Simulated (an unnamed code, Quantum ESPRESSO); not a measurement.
# 1T-TiTe2, 1 layer in a field-effect set-up, part 7 of 8

Wanted: induced charge and band edges of 1T-TiTe2, 1 layer beside a charged plate.

Quantum ESPRESSO 7.5; plane-wave DFT, LDA, GBRV ultrasoft pseudopotentials; geometry by the unnamed code with PAW datasets.

So far. Step 19 (Bands along a path: charge -0.1461 e against a gate): By band count these two levels touch or overlap: there is no gap, and they are no band edges.

## 21. Projected density of states

Level of this step: projected DOS under the gate (Quantum ESPRESSO).

Projections on atomic orbitals tell which layers and orbitals hold the states near the zero of energy.

File pdos.in:

```
&projwfc
  prefix = 'g3'
  outdir = './out'
  filpdos = 'pdos'
  Emin = -3.998
  Emax = 2.002
  DeltaE = 0.04
  ngauss = 0
  degauss = 0.005
/
```

On the command line:

```
$ OMP_NUM_THREADS=1 mpirun -n 4 projwfc.x -in pdos.in > pdos.out
```

The log of the run:

```text
[banner, memory and clock lines left out]
Program PROJWFC v.7.5 starts

          URL

     ./out/g3.save/

     IMPORTANT: XC functional enforced from input :
     Exchange-correlation= PZ
                           (   1   1   0   0   0   0   0)
     Any further DFT definition will be discarded
     Please, verify this is what you really want

     Adding charged plate to compensate the charge of the system - add_gatefield
     see PRB 89, 245406 (2014), works only for 2D systems perpendicular to z
                                i.e. 3rd lattice vector is (0,0,c)

        prefactor of the potential in [Ha a.u.]:    -0.021050
               position of the gate within cell:     0.22589
         ion-gate + gate-gate contribution to the total energy:    -9.592256
                         gate-gate contribution:     0.024870

        Adding potential to prevent charge spilling into region of the gate
        Potential is linearly increased and decreased within the first/last eopreg of block_size
        block_size =  0.15579 in units of unit cell length
        block_height =  2.00000 in Ry

     negative rho (up, down):  4.002E-03 0.000E+00

     Adding external electric field

     Computed dipole along edir(3) :
        Dipole               -1.0926 Ry au,         -2.7770 Debye
        Dipole field         -0.0065 Ry au,

        Potential amp.        0.6234 Ry
        Total length         48.0353 bohr

     Gaussian broadening (read from input): ngauss,degauss=   0    0.005000

     Calling projwave ....
     one sub-group per band group will be used

     linear algebra parallelized on   4 procs

  Problem Sizes
  natomwfc =           18
  nx       =            9
  nbnd     =           18
  nkstot   =           19
  npwx     =         2324
  nkb      =           44

     Atomic states used for projection
     (read from pseudopotential files):

     state #   1: atom   1 (Te ), wfc  1 (l=0 m= 1)
     state #   2: atom   1 (Te ), wfc  2 (l=1 m= 1)
     state #   3: atom   1 (Te ), wfc  2 (l=1 m= 2)
     state #   4: atom   1 (Te ), wfc  2 (l=1 m= 3)
     state #   5: atom   2 (Ti ), wfc  1 (l=0 m= 1)
     state #   6: atom   2 (Ti ), wfc  2 (l=1 m= 1)
     state #   7: atom   2 (Ti ), wfc  2 (l=1 m= 2)
     state #   8: atom   2 (Ti ), wfc  2 (l=1 m= 3)
     state #   9: atom   2 (Ti ), wfc  3 (l=0 m= 1)
     state #  10: atom   2 (Ti ), wfc  4 (l=2 m= 1)
     state #  11: atom   2 (Ti ), wfc  4 (l=2 m= 2)
     state #  12: atom   2 (Ti ), wfc  4 (l=2 m= 3)
     state #  13: atom   2 (Ti ), wfc  4 (l=2 m= 4)
     state #  14: atom   2 (Ti ), wfc  4 (l=2 m= 5)
     state #  15: atom   3 (Te ), wfc  1 (l=0 m= 1)
     state #  16: atom   3 (Te ), wfc  2 (l=1 m= 1)
     state #  17: atom   3 (Te ), wfc  2 (l=1 m= 2)
     state #  18: atom   3 (Te ), wfc  2 (l=1 m= 3)

[... projections of each state ...]
Lowdin Charges:

     Atom #   1: total charge =   6.5060, s =  1.9060,
     Atom #   1: total charge =   6.5060, p =  4.6000, pz=  1.6516, px=  1.4742, py=  1.4742,
     Atom #   1: total charge =   6.5060, d =  0.0000, dz2=  0.0000, dxz=  0.0000, dyz=  0.0000, dx2-y2=  0.0000, dxy=  0.0000,
     Atom #   2: total charge =  11.0045, s =  2.5350,
     Atom #   2: total charge =  11.0045, p =  5.9945, pz=  1.9990, px=  1.9978, py=  1.9978,
     Atom #   2: total charge =  11.0045, d =  2.4749, dz2=  0.3113, dxz=  0.6428, dyz=  0.6428, dx2-y2=  0.4390, dxy=  0.4390,
     Atom #   3: total charge =   6.3717, s =  1.9103,
     Atom #   3: total charge =   6.3717, p =  4.4614, pz=  1.5773, px=  1.4420, py=  1.4420,
     Atom #   3: total charge =   6.3717, d =  0.0000, dz2=  0.0000, dxz=  0.0000, dyz=  0.0000, dx2-y2=  0.0000, dxy=  0.0000,
     Spilling Parameter:   0.0109
```

Numbers from this step:

* spilling of the projection: 0.0109

Gaussian width 0.005 Ry; cut where the computed bands begin to run out. Table of density of states by energy, zero at the Fermi level; read off at these points:

energy (eV), density of states (states/eV a cell) and a bar:
```
    -3.00        1.7 ####
    -2.88        3.9 ##########
    -2.76        2.1 #####
    -2.64        3.9 ##########
    -2.60        4.6 ############
    -2.52        3.5 #########
    -2.40        1.6 ####
    -2.28        3.4 #########
    -2.20        2.5 ######
    -2.08        4.5 ############
    -1.96        5.7 ###############
    -1.84        5.3 ##############
    -1.80        6.0 ################
    -1.72        3.6 #########
    -1.60        5.1 #############
    -1.56        6.2 ################
    -1.48        3.4 #########
    -1.36        3.9 ##########
    -1.32        5.0 #############
    -1.24        4.1 ##########
    -1.12        2.4 ######
    -1.00        0.8 ##
    -0.88        0.6 #
    -0.80        1.3 ###
    -0.68        2.1 #####
    -0.56        0.7 ##
    -0.44        0.1 
    -0.32        1.3 ###
    -0.20        1.7 ####
    -0.08        0.7 ##
     0.00        0.6 #
     0.04        1.3 ###
     0.16        3.7 ##########
     0.28        3.4 #########
     0.40        1.7 ####
     0.52        3.3 #########
     0.60        0.6 #
     0.72        1.1 ###
     0.84        1.0 ##
     0.96        4.3 ###########
     1.08       11.5 ##############################
     1.20        6.9 ##################
     1.32       10.5 ###########################
```

Projected DOS an atom over height of the atomic layer and energy from the Fermi level. Columns are the atomic layers from the bottom up.

Ten even steps from '_' (0.06 states/eV) to '@' (7.00 states/eV), each cell a mean:
```
__@@__
..%%..
__..__
______
__::__
__--__
__..__
__..__
______
______
____..
______
..__..
..__::
..::::
::..::
::..--
::....
..__..
::....
..__..
..__..
```
Columns: height of the atomic layer (Å) from 11.1 to 14.6; rows upwards: energy from the Fermi level (eV) from -3.00 to 1.32.

The atomic orbitals miss 1.1 % of the occupied states; for empty states the projections can miss much more.

On so few k points the sharp peaks and dips of the DOS are largely sampling.

## 22. SCF with pw.x, with mixing_mode = plain, mixing_beta = 0.7 and electron_maxstep = 60

A sensitivity test on the input.

File g1.w0.in:

```
&control
  prefix = 'g1.w0'
  outdir = './out'
  pseudo_dir = './pseudo'
  calculation = 'scf'
  tprnfor = .true.
  tefield = .true.
  dipfield = .true.
  gate = .true.
/
&system
  ibrav = 0
  nat = 3
  ntyp = 2
  ecutwfc = 40
  ecutrho = 200
  occupations = 'smearing'
  smearing = 'fd'
  degauss = 0.004
  edir = 3
  emaxpos = 0.213893
  eopreg = 0.01
  eamp = 0.0
  zgate = 0.225893
  block = .true.
  block_1 = 0.147999
  block_2 = 0.303787
  block_height = 2.0
  tot_charge = -0.0244
  nbnd = 18
/
&electrons
  conv_thr = 1e-07
  mixing_beta = 0.7
  electron_maxstep = 60
  mixing_mode = 'plain'
/
ATOMIC_SPECIES
  Te  127.6000  te_lda_v1.uspp.F.UPF
  Ti  47.8670  ti_lda_v1.4.uspp.F.UPF
CELL_PARAMETERS angstrom
  3.75510596084128 0.00000000000000 0.00000000000000
  -1.87755298042064 3.25201715599092 0.00000000000000
  0.00000000000000 0.00000000000000 25.67592165310000
ATOMIC_POSITIONS crystal
  Te  0.666666666667 0.333333333333 0.432178117795
  Ti  0.000000000000 -0.000000000000 0.500000000817
  Te  0.333333333333 0.666666666667 0.567821881388
K_POINTS automatic
  12 12 1 0 0 0
```

On the command line:

```
$ OMP_NUM_THREADS=1 mpirun -n 4 pw.x -nk 4 -in g1.w0.in > g1.w0.out
```

The log of the run:

```text
[banner, memory and clock lines left out]
Program PWSCF v.7.5 starts
[citation notice left out]

[...]
Message from routine setup:
[...]
bravais-lattice index     =            0
     lattice parameter (alat)  =       7.0961  a.u.
     unit-cell volume          =    2115.9123 (a.u.)^3
     number of atoms/cell      =            3
     number of atomic types    =            2
     number of electrons       =        24.02
     number of Kohn-Sham states=           18
     kinetic-energy cutoff     =      40.0000  Ry
     charge density cutoff     =     200.0000  Ry
     scf convergence threshold =      1.0E-07
     mixing beta               =       0.7000
     number of iterations used =            8  plain     mixing
     Exchange-correlation=  SLA  PZ   NOGX NOGC
                           (   1   1   0   0   0   0   0)

[...]
PseudoPot. # 1 for Te read from file:
     ./pseudo/te_lda_v1.uspp.F.UPF
     Pseudo is Ultrasoft + core correction, Zval =  6.0
     Generated by new atomic code, or converted to UPF format
     Using radial grid of  891 points,  5 beta functions with:
                l(1) =   0
                l(2) =   0
                l(3) =   1
                l(4) =   1
                l(5) =   2
     Q(r) pseudized with  6 coefficients,  rinner =    1.800   1.800   1.800
                                                       1.800   1.800

     PseudoPot. # 2 for Ti read from file:
     ./pseudo/ti_lda_v1.4.uspp.F.UPF
     Pseudo is Ultrasoft + core correction, Zval = 12.0
     Generated by new atomic code, or converted to UPF format
     Using radial grid of  851 points,  6 beta functions with:
                l(1) =   0
                l(2) =   0
                l(3) =   1
                l(4) =   1
                l(5) =   2
                l(6) =   2
     Q(r) pseudized with  6 coefficients,  rinner =    1.000   1.000   1.000
                                                       1.000   1.000

     atomic species   valence    mass     pseudopotential
     Te                6.00   127.60000     Te( 1.00)
     Ti               12.00    47.86700     Ti( 1.00)

      6 Sym. Ops. (no inversion) found

                                    s                        frac. trans.

      isym =  1     identity

 cryst.   s( 1) = (     1          0          0      )
                  (     0          1          0      )
                  (     0          0          1      )

 cart.    s( 1) = (  1.0000000  0.0000000  0.0000000 )
                  (  0.0000000  1.0000000  0.0000000 )
                  (  0.0000000  0.0000000  1.0000000 )

      isym =  2     120 deg rotation - cryst. axis [0,0,1]

 cryst.   s( 2) = (     0          1          0      )
                  (    -1         -1          0      )
                  (     0          0          1      )

 cart.    s( 2) = ( -0.5000000 -0.8660254  0.0000000 )
                  (  0.8660254 -0.5000000  0.0000000 )
                  (  0.0000000  0.0000000  1.0000000 )

      isym =  3     120 deg rotation - cryst. axis [0,0,-1]

 cryst.   s( 3) = (    -1         -1          0      )
                  (     1          0          0      )
                  (     0          0          1      )

 cart.    s( 3) = ( -0.5000000  0.8660254  0.0000000 )
                  ( -0.8660254 -0.5000000  0.0000000 )
                  (  0.0000000  0.0000000  1.0000000 )

      isym =  4     inv. 180 deg rotation - cart. axis [1,0,0]

 cryst.   s( 4) = (    -1          0          0      )
                  (     1          1          0      )
                  (     0          0          1      )

 cart.    s( 4) = ( -1.0000000  0.0000000  0.0000000 )
                  (  0.0000000  1.0000000  0.0000000 )
                  (  0.0000000  0.0000000  1.0000000 )

      isym =  5     inv. 180 deg rotation - cryst. axis [0,1,0]

 cryst.   s( 5) = (     1          1          0      )
                  (     0         -1          0      )
                  (     0          0          1      )

 cart.    s( 5) = (  0.5000000  0.8660254  0.0000000 )
                  (  0.8660254 -0.5000000  0.0000000 )
                  (  0.0000000  0.0000000  1.0000000 )

      isym =  6     inv. 180 deg rotation - cryst. axis [1,1,0]

 cryst.   s( 6) = (     0         -1          0      )
                  (    -1          0          0      )
                  (     0          0          1      )

 cart.    s( 6) = (  0.5000000 -0.8660254  0.0000000 )
                  ( -0.8660254 -0.5000000  0.0000000 )
                  (  0.0000000  0.0000000  1.0000000 )

[...]
number of k points=    19  Fermi-Dirac smearing, width (Ry)=  0.0040
[...]
Dense  grid:   100971 G-vectors     FFT dimensions: (  32,  32, 225)

     Smooth grid:    72429 G-vectors     FFT dimensions: (  30,  30, 200)

     Adding charged plate to compensate the charge of the system - add_gatefield
     see PRB 89, 245406 (2014), works only for 2D systems perpendicular to z
                                i.e. 3rd lattice vector is (0,0,c)

        prefactor of the potential in [Ha a.u.]:    -0.003516
               position of the gate within cell:     0.22589
         ion-gate + gate-gate contribution to the total energy:    -1.608912
                         gate-gate contribution:     0.000694

        Adding potential to prevent charge spilling into region of the gate
[...]
negative rho (up, down):  1.488E-03 0.000E+00

[...]
Dipole               -0.9558 Ry au,         -2.4295 Debye
[...]
total energy              =    -173.82543627 Ry
     estimated scf accuracy    <       0.04524062 Ry

     iteration #  6     ecut=    40.00 Ry     beta= 0.70
[...]
[...]
------------------
[...]
negative rho (up, down):  1.415E-03 0.000E+00

[...]
Dipole               -0.9151 Ry au,         -2.3259 Debye
[...]
total energy              =    -173.82765994 Ry
     estimated scf accuracy    <       0.07280402 Ry

[...]
iteration # 16     ecut=    40.00 Ry     beta= 0.70
[...]
[...]
------------------
[...]
negative rho (up, down):  4.130E-03 0.000E+00

[...]
Dipole               -0.1942 Ry au,         -0.4937 Debye
[...]
total energy              =    -173.82911688 Ry
     estimated scf accuracy    <       0.00000912 Ry

     iteration # 17     ecut=    40.00 Ry     beta= 0.70
[...]
[...]
------------------
[...]
negative rho (up, down):  4.135E-03 0.000E+00

[...]
Dipole               -0.1962 Ry au,         -0.4987 Debye
[...]
total energy              =    -173.82911246 Ry
     estimated scf accuracy    <       0.00001016 Ry

     iteration # 18     ecut=    40.00 Ry     beta= 0.70
[...]
[...]
------------------
[...]
negative rho (up, down):  4.140E-03 0.000E+00

[...]
Dipole               -0.1960 Ry au,         -0.4982 Debye
[...]
total energy              =    -173.82911393 Ry
     estimated scf accuracy    <       0.00000027 Ry

     iteration # 19     ecut=    40.00 Ry     beta= 0.70
[...]
[...]
------------------
[...]
negative rho (up, down):  4.140E-03 0.000E+00

[...]
Dipole               -0.1961 Ry au,         -0.4984 Debye
[...]
End of self-consistent calculation

          k = 0.0000 0.0000 0.0000 (  8995 PWs)   bands (ev):

   -58.6076 -35.1581 -35.1581 -35.1331 -13.7606 -12.9575  -5.9392  -3.1629
    -3.1629  -3.1591  -1.2970  -1.2970  -1.2450  -0.5747  -0.5747   1.6449
     1.6449   2.5650

     occupation numbers
     1.0000   1.0000   1.0000   1.0000   1.0000   1.0000   1.0000   1.0000
     1.0000   1.0000   0.0004   0.0004   0.0002   0.0000   0.0000   0.0000
     0.0000   0.0000

          k = 0.0000 0.0962 0.0000 (  9033 PWs)   bands (ev):

   -58.6074 -35.1611 -35.1588 -35.1324 -13.6850 -12.9078  -5.8514  -3.6282
    -3.1514  -2.8032  -1.7682  -1.5223  -1.2857  -0.5751  -0.4255   1.1881
     1.5420   2.7020

     occupation numbers
     1.0000   1.0000   1.0000   1.0000   1.0000   1.0000   1.0000   1.0000
     1.0000   1.0000   0.6991   0.0247   0.0003   0.0000   0.0000   0.0000
     0.0000   0.0000

[...]
the Fermi energy is    -1.7223 ev

!    total energy              =    -173.82911403 Ry
     estimated scf accuracy    <       0.00000002 Ry
     smearing contrib. (-TS)   =      -0.00089498 Ry
     internal energy E=F+TS    =    -173.82821904 Ry

     The total energy is F=E-TS. E is the sum of the following terms:
     one-electron contribution =    -955.99077035 Ry
     hartree contribution      =     477.78575589 Ry
     xc contribution           =     -46.66827218 Ry
     ewald contribution        =     352.65375119 Ry
     electric field correction =       0.00022834 Ry
     gate field correction     =      -1.60891195 Ry

     convergence has been achieved in  19 iterations

     negative rho (up, down):  4.140E-03 0.000E+00

     Forces acting on atoms (cartesian axes, Ry/au):

     atom    1 type  1   force =     0.00000000    0.00000000    0.02029006
     atom    2 type  2   force =    -0.00000000   -0.00000000    0.00050787
     atom    3 type  1   force =     0.00000000    0.00000000   -0.02079793
     The non-local contrib.  to forces
     atom    1 type  1   force =     0.00000000   -0.00000000   -0.01407660
     atom    2 type  2   force =     0.00000000    0.00000000   -0.00136960
     atom    3 type  1   force =     0.00000000   -0.00000000    0.01340715
     The ionic contribution  to forces
     atom    1 type  1   force =    -0.00000000    0.00000000  -23.58468526
     atom    2 type  2   force =     0.00000000    0.00000000    0.00000010
     atom    3 type  1   force =     0.00000000   -0.00000000   23.58468515
     The local contribution  to forces
     atom    1 type  1   force =    -0.00000000    0.00000000   23.57978117
     atom    2 type  2   force =    -0.00000000   -0.00000000   -0.06374193
     atom    3 type  1   force =     0.00000000   -0.00000000  -23.64495532
     The core correction contribution to forces
     atom    1 type  1   force =     0.00000000   -0.00000000    0.00061302
     atom    2 type  2   force =     0.00000000   -0.00000000   -0.00000970
     atom    3 type  1   force =    -0.00000000    0.00000000   -0.00067942
     The Hubbard contrib.    to forces
     atom    1 type  1   force =     0.00000000    0.00000000    0.00000000
     atom    2 type  2   force =     0.00000000    0.00000000    0.00000000
     atom    3 type  1   force =     0.00000000    0.00000000    0.00000000
     The SCF correction term to forces
     atom    1 type  1   force =     0.00000000    0.00000000    0.00018877
     atom    2 type  2   force =    -0.00000000   -0.00000000   -0.00015140
     atom    3 type  1   force =    -0.00000000   -0.00000000   -0.00027965

     Gate contribution to forces:
     atom    1 type  1   force =     0.00000000   -0.00000000    0.02478187
     atom    2 type  2   force =     0.00000000   -0.00000000    0.03811895
     atom    3 type  1   force =     0.00000000   -0.00000000    0.01333708

     Total force =     0.029060     Total SCF correction =     0.000370

[...]
```

The Fermi energy comes to -1.722 eV against -1.722 eV, on pw.x's own zeros, which move with the slab's dipole; no bands were compared.

(Part 7 of 8 ends here.)

[Logs are printed without paths, hosts, clocks, repeated set-up lines and the standing remarks that a program may print on its own settings, such as how far it seeks lower states.]

[Hosts, paths, dates, database ids (printed as entryN), source tags and the programs' standing remarks are cut or masked in the printed files.]

[Maps of the electrostatic potential energy from the unnamed code leave out the sawtooth potential of an applied field or a dipole correction, so their vacuum need not be flat; planar profiles and work functions include it.]
